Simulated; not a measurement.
**In2SSe monolayer in a perpendicular field**

Aim: how the In2SSe monolayer screens a field along its normal, and what the field does to its bands. A positive field points along +c.

Method: plane-wave DFT, r2SCAN-D4, built-in PAW.

### 1. Starting point

The cell holds 4 atoms: 1 Se, 2 In and 1 S. Cell: a = 4.017 Å, b = 4.017 Å, c = 41.155 Å, α = 90.0°, β = 90.0°, γ = 120.0°. Vacuum lies along c.

As a file:

```cif
data_structure
_symmetry_space_group_name_H-M 'P 1'
_symmetry_Int_Tables_number 1
_cell_length_a 4.0170
_cell_length_b 4.0170
_cell_length_c 41.1555
_cell_angle_alpha 90.000
_cell_angle_beta 90.000
_cell_angle_gamma 120.000
_cell_volume 575.12
loop_
_atom_site_label
_atom_site_type_symbol
_atom_site_fract_x
_atom_site_fract_y
_atom_site_fract_z
_atom_site_occupancy
Se1 Se 0.33333 0.66667 0.43858 1
In2 In 0.00000 0.00000 0.46973 1
In3 In 0.00000 0.00000 0.53874 1
S4 S 0.33333 0.66667 0.56142 1
```

### 2. Relaxation

The starting cell is a guess, so the in-plane lattice and the atoms are relaxed first, with the slab cut off from its images along the normal.

input.yaml reads:

```yaml
crystal:
  lattice:
    - [4.017, 0.0, 0.0]
    - [-2.0085, 3.478824047, 0.0]
    - [0.0, 0.0, 41.1554838417]
  atoms:
    - { symbol: Se, position: [0.3333333333, 0.6666666667, 0.4385806778] }
    - { symbol: In, position: [0.0, 0.0, 0.4697328586] }
    - { symbol: In, position: [0.0, 0.0, 0.5387394583] }
    - { symbol: S, position: [0.3333333333, 0.6666666667, 0.5614193222] }
  periodic: [true, true, false]
kpoints:
  mp_grid: { grid: [12, 12, 1] }
hamiltonian:
  xc: r2scan
  dispersion: d4
scf:
  occupations: { method: fermi_dirac, width: 0.05 }
  convergence: { dr2_threshold: 1.0e-09 }
relax:
  f_tol: 0.004
  max_steps: 90
  cell: {}
output:
  write_potential: true
  write_density: true
  volumetric_format: npy
```

On the command line:

```bash
> dft run input.yaml --threads 4 --pin off --max-ram 6144MiB --backend cpu --events-out ev --progress --plain --runs-dir out
```

Numbers of over 12 decimals in the logs are rounded to 6 here.

The log of the run:

```text
Warning: relax.cell: scf.convergence.dr2_threshold = 1e-9 eV is looser than the 1.76469866423e-10 eV advised for a relaxation that steers and ends on the stress (1e-10 eV for each atom of the cell: 4, times the square of relax.cell.stress_2d_tol = 0.05 N/m over 15.1 Å (the atoms' height at the walk's start and 5 Å past either face), 3.321e-2 GPa, over a crystal's default 0.05). What an SCF threshold leaves in a stress goes as its square root, and in the free energy as the threshold itself, and one threshold admits the most on a small cell: [figures from the program's tests cut] Set scf.convergence.dr2_threshold to 1.76469866423e-10 eV or tighter. [rest of the remark cut]
Engine: dft, x86_64-unknown-linux-gnu
Pseudopotentials: kind: paw
Pseudopotential: Se, paw, valence charge 16, recommended cutoff 500 eV (meta_gga), Se.paw
Pseudopotential: In, paw, valence charge 13, recommended cutoff 500 eV (meta_gga), In.paw
Pseudopotential: S, paw, valence charge 6, recommended cutoff 500 eV (meta_gga), S.paw
Functional definition: r2SCAN
  parameter k0 = 0.174
  parameter k1 = 0.065
  parameter a1 = 4.9479
  exchange = r2scan_x(k0 = k0, k1 = k1, a1 = a1)
  correlation = r2scan_c
Crystal: 4 atoms, lattice volume = 575.125 Å³
Basis set: ecut = 500 eV, 14749 PW (Γ), exchange–correlation on 120×120×1280 points (64 copies of the dense FFT grid, shifted against one another)
Bands: 29, of which v1, the nominal top of the filled ones, is band 24 counted from 1 (23 counted from 0)
Symmetry: 6 space group operations
Space group: P3m1 (ITA 156), of the structure as read, at distance tolerance 8.3e-5 Å
k-points: 19 of 144 (time reversal used)
Non-local potential: Se, projectors of the file, l = 0: 2, l = 1: 2, l = 2: 3, l = 3: 1
Non-local potential: In, projectors of the file, l = 0: 2, l = 1: 2, l = 2: 2, l = 3: 2
Non-local potential: S, projectors of the file, l = 0: 2, l = 1: 2, l = 2: 2
PAW form: soft (Blöchl's): semilocal exchange-correlation on the pseudo side does not see the compensation charge
PAW frozen core: Se, regenerated for the run's functional (the file was generated under x = pbe(κ = 0.804, μ = 0.219515), c = pbe(β = 0.066725))
PAW frozen core: In, regenerated for the run's functional (the file was generated under x = pbe(κ = 0.804, μ = 0.219515), c = pbe(β = 0.066725))
PAW frozen core: S, regenerated for the run's functional (the file was generated under x = pbe(κ = 0.804, μ = 0.219515), c = pbe(β = 0.066725))
PAW one-centre angular grid: Se, 590 points (default); XC on 160 Gauss nodes
PAW one-centre angular grid: In, 590 points (default); XC on 289 of its mesh's 2783 points in the sphere
PAW one-centre angular grid: S, 302 points (default); XC on 160 Gauss nodes
Initial density: superposition of atomic densities (neutral atoms: chi_scale 0, normalization atom), corrected by the library's trained network
Initial wavefunctions: pseudopotential atomic-orbital guess
Functional: x = r2scan, c = r2scan; τ floored in thin density (d = 2e-4 eV/Å³)
SCF iter   1: F=—  HF=-17610.466748 eV  |F-HF|=—  |Δ(HF+E_count)|=         —  Δρ=2.63e-3  dr2=2.81e-2  dr2_τ=1.89e-2  ethr=1.77e-3  ⟨swp⟩=13.5  Hψ=3810  notcnv=0
preconditioner: auto → Resta (q_TF=auto, 1.804 Å⁻¹)  ε∞=1.4  [insulator: Δε(μ)=1.485 eV  Ē_g=14.391 eV  σ=0.050 eV  W_gap=1.00  n_scr=22 (ndim 8)  ℏωp=9.5 eV  f_vac=0.785  D(μ)=0.00/eV (n_scr^D=0)  ε∞_Penn≈1.4  vacuum switching on, ρ_ref=1.5e-2 e/Å³]
SCF iter   2: F=—  HF=-17610.485274 eV  |F-HF|=—  |Δ(HF+E_count)|=   1.85e-2  Δρ=1.04e-3  dr2=9.43e-3  dr2_τ=1.55e-4  ethr=5.86e-5  ⟨swp⟩=4.7  Hψ=1622  notcnv=0  defer=17
SCF iter   3: F=—  HF=-17610.488706 eV  |F-HF|=—  |Δ(HF+E_count)|=   3.43e-3  Δρ=6.96e-4  dr2=2.78e-2  dr2_τ=1.68e-4  ethr=1.96e-5  ⟨swp⟩=4.3  Hψ=1057  notcnv=0  defer=17  recentre
SCF iter   4: F=—  HF=-17610.485975 eV  |F-HF|=—  |Δ(HF+E_count)|=   2.73e-3  Δρ=2.84e-4  dr2=1.22e-3  dr2_τ=1.89e-5  ethr=1.96e-5  ⟨swp⟩=3.7  Hψ=873  notcnv=0  defer=19
SCF iter   5: F=—  HF=-17610.486089 eV  |F-HF|=—  |Δ(HF+E_count)|=   1.14e-4  Δρ=7.86e-5  dr2=6.28e-5  dr2_τ=2.96e-6  ethr=2.55e-6  ⟨swp⟩=2.8  Hψ=783  notcnv=0  defer=17
SCF iter   6: F=—  HF=-17610.486096 eV  |F-HF|=—  |Δ(HF+E_count)|=   7.07e-6  Δρ=3.19e-5  dr2=5.12e-6  dr2_τ=1.42e-7  ethr=1.31e-7  ⟨swp⟩=3.1  Hψ=972  notcnv=0  defer=17
SCF iter   7: F=—  HF=-17610.486100 eV  |F-HF|=—  |Δ(HF+E_count)|=   4.49e-6  Δρ=9.97e-6  dr2=4.44e-7  dr2_τ=6.06e-8  ethr=1.07e-8  ⟨swp⟩=2.8  Hψ=953  notcnv=0  defer=17
SCF iter   8: F=—  HF=-17610.486187 eV  |F-HF|=—  |Δ(HF+E_count)|=   8.60e-5  Δρ=3.16e-6  dr2=3.34e-8  dr2_τ=6.52e-9  ethr=9.25e-10  ⟨swp⟩=2.9  Hψ=1143  notcnv=0  defer=17
SCF iter   9: F=—  HF=-17610.486187 eV  |F-HF|=—  |Δ(HF+E_count)|=   7.66e-8  Δρ=6.55e-7  dr2=2.33e-9  dr2_τ=1.26e-10  ethr=6.96e-11  ⟨swp⟩=3.3  Hψ=1060  notcnv=0  defer=17
SCF iter  10: F=-17610.486187 eV  HF=-17610.486187 eV  |F-HF|=1.02e-10  |Δ(HF+E_count)|=   3.85e-9  Δρ=1.66e-7  dr2=1.47e-10  dr2_τ=5.32e-12  ethr=2.08e-12  ⟨swp⟩=11.3  Hψ=4164  notcnv=0
SCF 1 converged in 10 iterations: F = -17610.486187 eV  dr2 = 1.47e-10
  greatest PAW one-centre occupation: 1.000 electrons in one spin orbital (limit 2), on the Se atom at site 0 (counted from 0), in its partial waves of l = 2
relax step   1: F+E_penalty+E_count = -17610.48618660 eV  Δ(F+E_penalty+E_count) = +0.000e0 eV  max|allowed force component| = 1.067e0 eV/Å  Δτ_max = 0.0000 Å  P = -0.008 N/m  Ω = 575.125 Å³  fix = [c, alpha, beta]  reactions: c +0.000 N/m  (10 SCF iters, accepted)
Crystal: 4 atoms, lattice volume = 559.894 Å³
Basis set: ecut = 500 eV, 14269 PW (Γ), exchange–correlation on 120×120×1280 points (64 copies of the dense FFT grid, shifted against one another)
Initial density: handed on by an earlier stage of this run
Initial wavefunctions: those handed on with the density
iter 1 solved again at ethr=6.20e-4 eV; its pass at ethr=3.10e-3 eV (dr2=2.98e-1 eV) is discarded
SCF iter   1: F=—  HF=-17610.310236 eV  |F-HF|=—  |Δ(HF+E_count)|=         —  Δρ=3.73e-3  dr2=2.97e-1  dr2_τ=6.07e-1  ethr=6.20e-4  ⟨swp⟩=2.0  Hψ=3954  notcnv=0
preconditioner: auto → Resta (q_TF=auto, 1.812 Å⁻¹)  ε∞=1.5  [insulator: Δε(μ)=2.191 eV  Ē_g=14.342 eV  σ=0.050 eV  W_gap=1.00  n_scr=22 (ndim 8)  ℏωp=9.7 eV  f_vac=0.785  D(μ)=0.00/eV (n_scr^D=0)  ε∞_Penn≈1.5  vacuum switching on, ρ_ref=1.5e-2 e/Å³]
SCF iter   2: F=—  HF=-17610.611410 eV  |F-HF|=—  |Δ(HF+E_count)|=   3.01e-1  Δρ=4.28e-3  dr2=9.40e-1  dr2_τ=7.47e-3  ethr=6.19e-4  ⟨swp⟩=7.2  Hψ=1591  notcnv=0  defer=6  recentre
[...]
SCF iter   6: F=—  HF=-17610.579763 eV  |F-HF|=—  |Δ(HF+E_count)|=   9.19e-5  Δρ=1.06e-4  dr2=1.38e-4  dr2_τ=1.76e-6  ethr=1.23e-6  ⟨swp⟩=2.9  Hψ=868  notcnv=0  defer=16
SCF iter   7: F=—  HF=-17610.579748 eV  |F-HF|=—  |Δ(HF+E_count)|=   1.51e-5  Δρ=2.22e-5  dr2=5.85e-6  dr2_τ=2.94e-7  ethr=2.88e-7  ⟨swp⟩=2.7  Hψ=1008  notcnv=0  defer=16
SCF iter   8: F=—  HF=-17610.579741 eV  |F-HF|=—  |Δ(HF+E_count)|=   7.16e-6  Δρ=8.14e-6  dr2=3.21e-7  dr2_τ=4.48e-8  ethr=1.22e-8  ⟨swp⟩=2.9  Hψ=1122  notcnv=0  defer=16
SCF iter   9: F=—  HF=-17610.579829 eV  |F-HF|=—  |Δ(HF+E_count)|=   8.78e-5  Δρ=2.47e-6  dr2=3.26e-8  dr2_τ=1.28e-9  ethr=6.69e-10  ⟨swp⟩=3.2  Hψ=1146  notcnv=0  defer=16
SCF iter  10: F=—  HF=-17610.579829 eV  |F-HF|=—  |Δ(HF+E_count)|=   1.86e-8  Δρ=6.75e-7  dr2=3.94e-9  dr2_τ=1.58e-10  ethr=6.80e-11  ⟨swp⟩=3.2  Hψ=1130  notcnv=0  defer=16
SCF iter  11: F=-17610.579829 eV  HF=-17610.579829 eV  |F-HF|=1.06e-10  |Δ(HF+E_count)|=   1.26e-9  Δρ=1.80e-7  dr2=3.53e-10  dr2_τ=1.79e-11  ethr=2.08e-12  ⟨swp⟩=11.3  Hψ=4203  notcnv=0
SCF 3 converged in 11 iterations: F = -17610.579829 eV  dr2 = 3.53e-10
relax step   3: F+E_penalty+E_count = -17610.57982889 eV  Δ(F+E_penalty+E_count) = -7.721e-2 eV  max|allowed force component| = 6.953e-2 eV/Å  Δτ_max = 0.1003 Å  P = -0.419 N/m  Ω = 559.044 Å³  energy of the carried Pulay correction = +2.742e-4 eV  fix = [c, alpha, beta]  reactions: c -0.000 N/m  (11 SCF iters, accepted)
[...]
relax step   4: F+E_penalty+E_count = -17610.58155202 eV  Δ(F+E_penalty+E_count) = -1.723e-3 eV  max|allowed force component| = 3.232e-2 eV/Å  Δτ_max = 0.0076 Å  P = -0.143 N/m  Ω = 556.456 Å³  energy of the carried Pulay correction = +3.191e-4 eV  fix = [c, alpha, beta]  reactions: c -0.000 N/m  (9 SCF iters, accepted)
[...]
relax step   5: F+E_penalty+E_count = -17610.58186647 eV  Δ(F+E_penalty+E_count) = -3.145e-4 eV  max|allowed force component| = 1.246e-2 eV/Å  Δτ_max = 0.0035 Å  P = -0.006 N/m  Ω = 554.272 Å³  energy of the carried Pulay correction = +3.571e-4 eV  fix = [c, alpha, beta]  reactions: c -0.000 N/m  (9 SCF iters, accepted)
[...]
relax step   6: F+E_penalty+E_count = -17610.58187268 eV  Δ(F+E_penalty+E_count) = -6.208e-6 eV  max|allowed force component| = 7.099e-4 eV/Å  Δτ_max = 0.0009 Å  P = +0.001 N/m  Ω = 554.440 Å³  energy of the carried Pulay correction = +3.542e-4 eV  fix = [c, alpha, beta]  reactions: c +0.000 N/m  (7 SCF iters, accepted)
Initial wavefunctions: pseudopotential atomic-orbital guess (no wavefunctions were taken with the density)
iter 1 solved again at ethr=2.34e-7 eV; its pass at ethr=3.10e-3 eV (dr2=1.12e-4 eV) is discarded
SCF iter   1: F=—  HF=-17610.581697 eV  |F-HF|=—  |Δ(HF+E_count)|=         —  Δρ=1.13e-5  dr2=8.30e-8  dr2_τ=4.80e-7  ethr=2.34e-7  ⟨swp⟩=5.4  Hψ=6132  notcnv=0
eigensolver tolerance schedule: the retry pair's looser diagonalisation over-reported the residual by 1351.66 of it (diagonalisation noise at 0.11 of the residual, at the tolerance the schedule requests for it); recorded, not acted on — ethr = c·dr2/N_el stays at c = 1.0e-1
SCF iter   2: F=—  HF=-17610.581573 eV  |F-HF|=—  |Δ(HF+E_count)|=   1.23e-4  Δρ=5.79e-6  dr2=2.54e-8  dr2_τ=2.10e-8  ethr=1.73e-10  ⟨swp⟩=4.4  Hψ=1710  notcnv=0
SCF iter   3: F=—  HF=-17610.581574 eV  |F-HF|=—  |Δ(HF+E_count)|=   1.48e-7  Δρ=1.42e-6  dr2=1.02e-7  dr2_τ=9.97e-10  ethr=5.30e-11  ⟨swp⟩=2.6  Hψ=1027  notcnv=0  recentre
SCF iter   4: F=—  HF=-17610.581574 eV  |F-HF|=—  |Δ(HF+E_count)|=   1.02e-8  Δρ=6.92e-7  dr2=5.71e-9  dr2_τ=3.54e-10  ethr=5.30e-11  ⟨swp⟩=3.5  Hψ=957  notcnv=0
SCF iter   5: F=-17610.581574 eV  HF=-17610.581574 eV  |F-HF|=1.46e-11  |Δ(HF+E_count)|=   1.45e-9  Δρ=1.91e-7  dr2=2.84e-10  dr2_τ=2.66e-11  ethr=2.08e-12  ⟨swp⟩=14.1  Hψ=5069  notcnv=0
SCF 7 converged in 5 iterations: F = -17610.581574 eV  dr2 = 2.84e-10
relax step   7: F+E_penalty+E_count = -17610.58157359 eV  Δ(F+E_penalty+E_count) = +2.991e-4 eV  max|allowed force component| = 7.171e-4 eV/Å  Δτ_max = 0.0000 Å  P = -0.003 N/m  Ω = 554.440 Å³  fix = [c, alpha, beta]  reactions: c -0.000 N/m  stress off target by 2.66e-3 N/m on what of the cell is left free  SCF on the basis re-selected at this cell (its energy is not comparable with the rows above)  (5 SCF iters)
basis re-selected at this cell: Δ(F+E_penalty+E_count) = +2.991e-4 eV, ΔP = -0.003 N/m vs the last step (what re-selecting the basis moved, of the pressure what is left beyond the Pulay correction that the steps carried, after the strain that the cell walked since its last selection, with what the two solves' SCF thresholds leave and, on support functions, any second-order correction that the steps lacked; it is no m [...]
WARN: The output density's exchange-correlation potential varies sharply where the density is thin. Do not read a vacuum level from v_tot or v_xc, or from such a field of the output density. On a cell that repeats whose density bears no net charge and no dipole along the vacuum's axis use v_es (v_loc + v_h of the components); under efield.dipole_correction with no amplitude use v_es + v_field, which holds any externa [...]
SCF converged after 5 iterations
Free energy (F): -17610.581574 eV
Harris-Foulkes:  -17610.581574 eV  (|F-HF|=1.46e-11)
Internal energy: -17610.581574 eV  (E = F + TS)
E sigma→0 (E₀):  -17610.581574 eV
Fermi energy:    -5.286481 eV
--- Per-component energies (eV) ---
  E_band       = -1150.237370
  E_kinetic    = 710.235050
  E_local      = -128317.319517  (includes V_loc(G=0)·N_el)
  E_nonlocal   = 169.149207
  E_hartree    = 63550.475916
  E_xc         = -590.648344
  E_vxc        = -412.231750  (∫ρ·V_xc dr)
  E_paw        = -10904.686711  (= ΣΔE_a)
  E_vpaw       = -425.745128  (= ΣTr[D̂ρ^β])
  E_aug_tail   = -0.000194  (compensation charges beyond the density's cutoff)
  E_vtau       = 24.725615  (kinetic-family band-sum trace: ∫τ·v_τ [+ j·A + Jᵃ·Aᵃ] dr)
  E_ewald      = 57772.461077
  E_disp       = -0.304612  (pairwise vdW)
  E_core_change = 0.056555  (= ΣΔE_core)
  E_smearing   = -0.000000  (= −TS)
  E_closure    = 0.000000  (closes the sum)
  Σ components = -17610.581574   (vs F -17610.581574, Δ=0.00e0)
--- Forces (eV/Å), atoms counted from 1 ---
  atom   1  Se     0.00000000     0.00000000    -0.00065870
  atom   2  In     0.00000000    -0.00000000    -0.00019487
  atom   3  In    -0.00000000    -0.00000000     0.00013865
  atom   4  S      0.00000000     0.00000000     0.00071786
  max |Σ_I F_I| component: 2.95e-6 eV/Å
--- 2D stress c σ (N/m, compression-positive) ---
       -0.002660      -0.000000      -0.000000
       -0.000000      -0.002660      -0.000000
       -0.000000      -0.000000      -0.000000
  P = ½ c Tr σ = -0.0027 N/m
--- Band table (eV; the first three rows and the last of 19) ---
  k-point 0: bands = [... 20 lower, -7.4713, -6.6958, -6.6958, -6.5006, -4.3102, -2.8452, -0.7494, -0.7494, ... 1 higher]
  k-point 1: bands = [... 20 lower, -7.5471, -7.1221, -6.7847, -6.4535, -3.9820, -2.4810, -1.1627 (-1.1627°), -0.6750, ... 1 higher]
  k-point 2: bands = [... 20 lower, -7.8851, -7.7435, -7.0115, -6.4254, -3.4294, -2.3003, -1.3803 (-1.3803°), -0.5273, ... 1 higher]
  k-point 18: bands = [... 20 lower, -9.3798, -8.3067, -7.8305, -7.4644, -3.5281, -2.6525, -1.8720, -0.7762, ... 1 higher]
  ° read free of the cell's end (the report's vacuum.weakly_bound_levels)
--- Relaxed structure (6 steps of the walk, 6 accepted, 1 SCFs on fresh bases) ---
  F+E_penalty+E_count = -17610.58157359 eV   max|allowed force component| = 7.171e-4 eV/Å   (the final SCF, on the basis selected at the relaxed cell)
  cell:  # Å, volume = 554.4403 Å³
    - [3.944103, -5.395491046991618e-18, 0]
    - [-1.972051, 3.415693, 0]
    - [0, 0, 41.1554838417]
  atoms:
    - { symbol: Se, position: [0.333333, 0.666667, 0.437486] }
    - { symbol: In, position: [0, -3.7007434155248937e-17, 0.469316] }
    - { symbol: In, position: [0, -3.7007434155248937e-17, 0.537125] }
    - { symbol: S, position: [0.333333, 0.666667, 0.564544] }
```

Wall time 82 s (4 threads of Intel Xeon 6975P-C (Granite Rapids), shared host); peak memory 2 GiB; 5.2 min of CPU time.

The steps of the relaxation:

```csv
step,energy less that of the first step (eV),largest force component (eV/Å),volume (Å³)
1,0.0000,1.0668,575.12
2,-0.0164,1.3992,559.89
3,-0.0936,0.0695,559.04
4,-0.0954,0.0323,556.46
5,-0.0957,0.0125,554.27
6,-0.0957,0.0007,554.44
7*,-0.0954,0.0007,554.44
```

Relaxation steps marked * repeat the geometry before them on a plane-wave basis chosen anew for their cell, so energy and pressure can jump there.

The run keeps the 6 symmetry operations that it works with, so distortions that break them were not tested.

```csv
cell as run,before,after,change
a (Å),4.017,3.944,-1.8 %
b (Å),4.017,3.944,-1.8 %
```

The atoms that moved most (Å, along periodic axes as changes of fractional coordinates times the final cell, across vacuum about the mean position):

```csv
atom,dx,dy,dz,length
S4,0.000,0.000,0.129,0.129
In3,0.000,0.000,-0.066,0.066
Se1,0.000,0.000,-0.045,0.045
In2,0.000,0.000,-0.017,0.017
```

The relaxed structure:

```xyz
4
Lattice="3.9441 0.0000 0.0000 -1.9721 3.4157 0.0000 0.0000 0.0000 41.1555" Properties=species:S:1:pos:R:3
Se    0.0000    2.2771   18.0050
In    0.0000    0.0000   19.3149
In    0.0000    0.0000   22.1057
S     0.0000    2.2771   23.2341
```

Numbers from this step:

| Item | Value |
| --- | --- |
| gap on the k-mesh | 2.115 eV |

The lattice constant a goes from 4.017 to 3.944 Å.

(Part 1 of 4 ends here.)

[Logs are printed without paths, hosts, clocks, repeated set-up lines and the standing remarks that a program may print on its own settings, such as how far it seeks lower states.]

[Hosts, paths, dates, database ids (printed as entryN), source tags and the programs' standing remarks are cut or masked in the printed files.]

[Maps of the electrostatic potential energy from the program leave out the sawtooth potential of an applied field or a dipole correction, so their vacuum need not be flat; planar profiles and work functions include it.]
